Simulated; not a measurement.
# Photoemission of the MXene W2N1, part 3 of 3

Aim: core-level components, unfolded bands and work function of the MXene W2N1.

DFT, PBEsol, plane-wave PAW, default files, scalar-relativistic (the session's first sound run).

So far, work function, upper face (eV): step 2 (relaxation, PBEsol) 5.44; step 3 (layer-resolved bands, DOS and potential, PBEsol) 5.41; step 4 (with spin–orbit coupling, PBEsol spin-orbit) 5.42; step 5 (core levels by total-energy differences, PBEsol) 5.41.

In doubt: the core-hole state may not be the lowest (step 5), which bears on core levels.

## Step 6: With r²SCAN

This step: DFT, r2SCAN, plane-wave PAW, default files, scalar-relativistic.

The run is repeated with r²SCAN on the same cell, to see how much the levels hang on the functional.

File input.yaml:

```yaml
crystal:
  lattice:
    - [5.5155655201, 0.0, 0.0]
    - [-2.7577827601, 4.7766198628, 0.0]
    - [0.0, 0.0, 17.4]
  atoms:
    - { symbol: W, position: [0.333333333, 0.6666666659, 0.5825439138], spin: 0.6 }
    - { symbol: W, position: [0.333333333, 0.1666666659, 0.5825439138], spin: -0.6 }
    - { symbol: W, position: [0.833333333, 0.6666666659, 0.5825439138], spin: 0.6 }
    - { symbol: W, position: [0.833333333, 0.1666666659, 0.5825439138], spin: -0.6 }
    - { symbol: "N", position: [0.1666666667, 0.3333333333, 0.5] }
    - { symbol: "N", position: [0.1666666667, 0.8333333333, 0.5] }
    - { symbol: "N", position: [0.6666666667, 0.3333333333, 0.5] }
    - { symbol: "N", position: [0.6666666667, 0.8333333333, 0.5] }
    - { symbol: W, position: [4.0e-10, 7.0e-10, 0.4174560862], spin: 0.6 }
    - { symbol: W, position: [1.0000000004, 0.5000000007, 0.4174560862], spin: -0.6 }
    - { symbol: W, position: [0.5000000004, 7.0e-10, 0.4174560862], spin: 0.6 }
    - { symbol: W, position: [0.5000000004, 0.5000000007, 0.4174560862], spin: -0.6 }
magnetization:
  spin_polarized: true
kpoints:
  mp_grid: { grid: [12, 12, 1] }
scf:
  occupations: { method: fermi_dirac, width: 0.05 }
  n_extra_bands: 11
hamiltonian:
  xc: r2scan
  pseudopotentials: { kind: paw }
output:
  forces: true
  write_potential: true
  volumetric_format: []
  eigenstates:
    kpoints:
      - [-0.33333333, -0.33333333, 0.0]
      - [-0.375, -0.375, 0.0]
      - [-0.41666667, -0.41666667, 0.0]
      - [-0.45833333, -0.45833333, 0.0]
      - [0.5, 0.5, 0.0]
      - [0.45833333, 0.45833333, 0.0]
      # [... 29 more points ...]
      - [-0.25, 0.5, 0.0]
      - [-0.29166667, -0.41666667, 0.0]
    e_range: [-8.0, 4.0]
    unfold:
      supercell_matrix: [[2, 0, 0], [0, 2, 0], [0, 0, 1]]
      layers:
        axis: 3
        edges: [0.187571, 0.388721, 0.465517, 0.534483, 0.611278, 0.812429]
```

Run with:

```sh
dft run input.yaml --threads 4 --pin off --max-ram 14336MiB --backend cpu --events-out ev --progress --plain --runs-dir out
```

Wall time 15 min (4 threads of Arm Neoverse V1, shared host); peak memory 5 GiB; 58 min of CPU time.

This step gave:

```
free energy               : -84706.2618 eV
energy at zero smearing   : -84706.2294 eV
smearing term TS          : 0.06482 eV
Fermi energy              : 3.477 eV
work function, upper face : 5.354 eV
work function, lower face : 5.354 eV
```

A(k,E), total, spin up over k along the path and E. Zero: Fermi level.

Values in eV⁻¹, 12 rows by 16 columns, each cell a mean:
```
0.0 0.0 0.0 0.0 0.0 0.0 0.0 0.0 0.0 0.0 0.0 0.1 0.1 0.0 0.0 0.0
0.2 0.7 0.1 0.9 0.2 1.2 1.3 1.6 0.6 0.1 0.3 1.0 0.3 0.1 0.7 0.6
0.7 1.0 0.6 0.5 1.4 0.4 0.9 0.4 0.3 1.5 1.8 1.9 1.8 1.9 1.3 0.8
1.4 1.1 0.8 0.9 0.9 1.7 2.0 2.0 2.2 2.1 1.0 0.2 0.5 0.1 0.8 1.3
0.1 0.1 0.8 1.1 1.9 2.1 1.2 1.8 1.7 0.2 0.1 1.2 1.1 1.7 0.6 0.1
3.1 1.7 1.0 1.7 1.9 2.1 3.8 2.8 1.7 1.1 1.8 1.0 0.5 0.4 1.5 3.1
1.0 2.3 1.9 0.4 0.2 1.0 0.2 0.6 1.0 1.8 1.3 1.0 1.1 1.0 1.1 0.9
0.0 0.1 0.9 2.0 1.0 0.1 0.0 0.0 0.3 0.2 0.0 0.0 0.0 0.0 0.5 0.1
0.0 0.0 0.0 0.1 0.8 0.2 0.1 0.1 0.5 1.0 0.5 0.1 0.0 0.5 0.3 0.0
0.0 0.0 0.0 0.2 1.0 2.2 2.8 2.7 1.6 1.0 1.6 1.7 1.5 0.6 0.0 0.0
0.0 0.0 0.5 0.9 0.5 0.7 0.3 0.4 0.9 0.1 0.1 0.2 0.5 0.9 0.0 0.0
0.9 1.1 0.7 0.4 0.6 0.0 0.0 0.0 0.1 0.7 0.0 0.0 0.0 0.1 1.2 1.0
```
Columns: k along the path (Å⁻¹) from 0 to 3.59; rows upwards: E (eV) from -7.7 to 3.7.

Peaks of A(k,E) at the labelled points: for each region the eleven nearest the zero at most, each over 6 % of that point's highest, less those above the energy where the solved bands run out; weight and spread sum the levels within three half widths or 0.3 eV, so near peaks share levels. Peaks of the spectral function, the first 40 of 48 rows:

| point | weight on | E (eV) | A (1/eV) | weight near the peak | rms spread of levels (eV) |
| --- | --- | --- | --- | --- | --- |
| K | total | -7.56 | 12.73 | 2 | 0 |
| K | total | -1.86 | 30.87 | 8 | 0.133 |
| K | total | -1.56 | 13.51 | 6 | 0.132 |
| K | total | 0.8 | 25.47 | 4 | 0 |
| K | top | -1.86 | 4.006 | 1.174 | 0.144 |
| K | top | -1.56 | 2.458 | 0.857 | 0.139 |
| K | top | 0.8 | 3.807 | 0.598 | 0 |
| K | middle | -7.56 | 5.353 | 0.841 | 0 |
| K | middle | -1.86 | 0.823 | 0.208 | 0.129 |
| K | middle | 0.8 | 3.792 | 0.596 | 0 |
| Γ | total | -5.8 | 12.64 | 2 | 0 |
| Γ | total | -5.08 | 25.54 | 4 | 0 |
| Γ | total | -1.48 | 25.64 | 6 | 0.137 |
| Γ | total | -1.12 | 30.36 | 6 | 0.034 |
| Γ | total | 0.68 | 25.47 | 4 | 0 |
| Γ | total | 1.82 | 25.36 | 4 | 0 |
| Γ | top | -5.8 | 1.441 | 0.23 | 0 |
| Γ | top | -1.48 | 7.825 | 1.643 | 0.125 |
| Γ | top | -1.18 | 3.113 | 1.11 | 0.154 |
| Γ | top | 0.68 | 1.572 | 0.246 | 0 |
| Γ | top | 1.82 | 2.881 | 0.455 | 0 |
| Γ | middle | -5.8 | 1.072 | 0.159 | 0 |
| Γ | middle | -5.08 | 15.57 | 2.444 | 0 |
| Γ | middle | -1.48 | 4.124 | 1.056 | 0.14 |
| Γ | middle | -1.18 | 2.926 | 0.991 | 0.151 |
| Γ | middle | 0.68 | 3.982 | 0.626 | 0 |
| Γ | middle | 1.82 | 3.58 | 0.565 | 0 |
| M | total | -5.8 | 12.63 | 2 | 0 |
| M | total | -5.46 | 12.96 | 2 | 0 |
| M | total | -2.6 | 12.59 | 2 | 0 |
| M | total | -1.04 | 12.77 | 2 | 0 |
| M | total | -0.04 | 12.61 | 2 | 0 |
| M | total | 1.16 | 12.7 | 2 | 0 |
| M | total | 1.64 | 12.88 | 2 | 0 |
| M | top | -5.8 | 0.278 | 0.042 | 0 |
| M | top | -5.46 | 0.806 | 0.126 | 0 |
| M | top | -2.6 | 1.306 | 0.207 | 0 |
| M | top | -1.04 | 3.139 | 0.492 | 0 |
| M | top | -0.04 | 2.738 | 0.434 | 0 |
| M | top | 1.16 | 2.979 | 0.471 | 0 |

From the Fermi level. Table of planar mean, electrostatic potential by z:

| z (Å) | planar mean, electrostatic potential (eV) |
| --- | --- |
| 0.0 | 5.35 |
| 0.5 | 5.35 |
| 1.0 | 5.35 |
| 1.5 | 5.35 |
| 2.0 | 5.35 |
| 2.5 | 5.35 |
| 3.0 | 5.35 |
| 3.5 | 5.35 |
| 4.0 | 5.33 |
| 4.5 | 5.28 |
| 5.0 | 5.06 |
| 5.5 | 4.26 |
| 6.0 | 1.63 |
| 6.5 | -7.27 |
| 7.0 | -21.1 |
| 7.5 | -22.4 |
| 8.0 | -11.1 |
| 8.5 | -10.9 |
| 9.0 | -10.1 |
| 9.5 | -13.4 |
| 10.0 | -23.5 |
| 10.5 | -19.0 |
| 11.0 | -4.54 |
| 11.5 | 2.41 |
| 12.0 | 4.51 |
| 12.5 | 5.13 |
| 13.0 | 5.29 |
| 13.5 | 5.34 |
| 14.0 | 5.35 |
| 14.5 | 5.35 |
| 15.0 | 5.35 |
| 15.5 | 5.35 |
| 16.0 | 5.35 |
| 16.5 | 5.35 |
| 17.0 | 5.35 |

Levels are drawn here with a half width of 0.05 eV, so heights of A(k,E) don't compare between steps with other widths.

Side by side:

| quantity | this run | base run | difference |
| --- | --- | --- | --- |
| work function, upper face (eV) | 5.3536 | 5.4118 | -0.0582 |
| work function, lower face (eV) | 5.3536 | 5.4118 | -0.0582 |

The two runs differ clearly in the work function, upper face: 5.35 eV against 5.41 eV.

## Step 7: Outcome

```json
{"work function": "5.41 eV", "W 5d centre of the filled part above −10 eV, from the plotted curve, layer 1": "-3.15 eV", "W 5d centre of the filled part above −10 eV, from the plotted curve, layer 3": "-3.15 eV"}
```

**Reading.** The Fermi level of the MXene W2N1 lies 5.41 eV below the vacuum. At 21.2 eV the valence spectrum has its highest listed peaks within 10.8 eV at 0.3 eV (W 5d), 1.4 eV (W 5d), 2.0 eV (W 5d), 4.9 eV (W 5d) and 7.7 eV (W 5d). At 1486.7 eV the valence spectrum has its highest listed peaks within 13 eV at 0.3 eV (W 5d), 1.4 eV (W 5d), 2.0 eV (W 5d), 4.3 eV (W 5d) and 7.7 eV (W 5d). The shell named is the one with most of the intensity, cross sections included, not always the one with most states there. With spin-orbit coupling on, the work function stays within 0.02 eV. With r²SCAN, the work function moves from 5.41 to 5.35 eV.

[Logs are printed without paths, hosts, clocks, repeated set-up lines and the standing remarks that a program may print on its own settings, such as how far it seeks lower states.]

[Hosts, paths, dates, database ids (printed as entryN), source tags and the programs' standing remarks are cut or masked in the printed files.]

[Maps of the electrostatic potential energy from the program leave out the sawtooth potential of an applied field or a dipole correction, so their vacuum need not be flat; work functions include it.]
